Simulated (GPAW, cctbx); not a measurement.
# Reading charge transfer from structure factors

SrTi, Cmcm (no. 63), a = 3.4778 Å, b = 16.2479 Å, c = 4.5626 Å, α = 90.00°, β = 90.00°, γ = 90.00°.

```
atom  mult.    x       y    z
 Sr1      4  1/2  0.6532  3/4
 Ti1      4  1/2  0.9700  3/4
```

The cell comes from substitution in a known structure type and wasn't matched to any measured phase.

Absolute values of the static structure factors of the conventional cell from DFT (PBE, GPAW) against free spherical atoms, in electrons:

```
hkl  d (Å)  free atoms  crystal
020  8.124       27.12    27.85
040  4.062       47.45    47.19
021  3.978       97.73    98.03
110  3.401        4.29     3.84
041  3.034      128.83   128.29
130  2.926      178.11   178.36
111  2.727      113.16   113.27
060  2.708      135.06   135.44
131  2.463       64.19    63.90
150  2.374       25.16    24.81
```

**Question.** Which way does charge move, and which reflections show it best?

Project each element's phase sum on the total phase. At low angle |F| should rise if density moves to atoms that scatter in phase and fall if it moves to atoms that scatter against it.

| hkl | Sr in phase | Ti in phase | change (e) | (%) |
| --- | --- | --- | --- | --- |
| 020 | -1.4 | +3.7 | +0.73 | +2.7 |
| 040 | +3.0 | -2.9 | -0.26 | -0.6 |
| 021 | +3.8 | -1.5 | +0.30 | +0.3 |
| 110 | +2.3 | -3.9 | -0.45 | -10.6 |
| 041 | +2.6 | +2.7 | -0.54 | -0.4 |
| 130 | +3.9 | +3.4 | +0.25 | +0.1 |
| 111 | +3.3 | +0.7 | +0.10 | +0.1 |
| 060 | +3.5 | +1.7 | +0.37 | +0.3 |

Low-angle reflections that set elements apart and change by more than 0.05 e: 020, 040, 021, 110 and 111. The real-space density gives Voronoi charges Sr +0.11, Ti -0.11 e. The signs that these charges predict hold for 020, 040 and 110 and fail for 021 and 111, so the simple rule can't give the direction here. The reflections see the density near the nuclei and the atoms' change of size and shape; Voronoi cells count what crosses the midplanes.

What the underlying runs cost (SrTi), on shared hosts:

| program | run | level | atoms | k-mesh | cutoff | hardware | wall time |
| --- | --- | --- | --- | --- | --- | --- | --- |
| GPAW | relaxation | PBE | 4 | 5×4×4 | 570 eV | 4 MPI ranks of Intel Xeon 6975P-C (Granite Rapids) | 6.9 min |
| GPAW | SCF and density | PBE | 4 | 7×5×7 | 450 eV | 4 MPI ranks of Intel Xeon 6975P-C (Granite Rapids) | 31 s |
| cctbx | structure factors | – | – | – | – | 1 thread of Intel Xeon 6975P-C (Granite Rapids) | 0.67 s |

Each time is that of one step. Some steps read the files of earlier runs, which need not all be listed here.

[Outputs are excerpts: Python notices, other lines and further rows are left out; steps that failed or that the build refused (PBEsol, TPSS) are not shown.]

[Logs are printed without paths, hosts, clocks, repeated set-up lines and the standing remarks that a program may print on its own settings, such as how far it seeks lower states.]
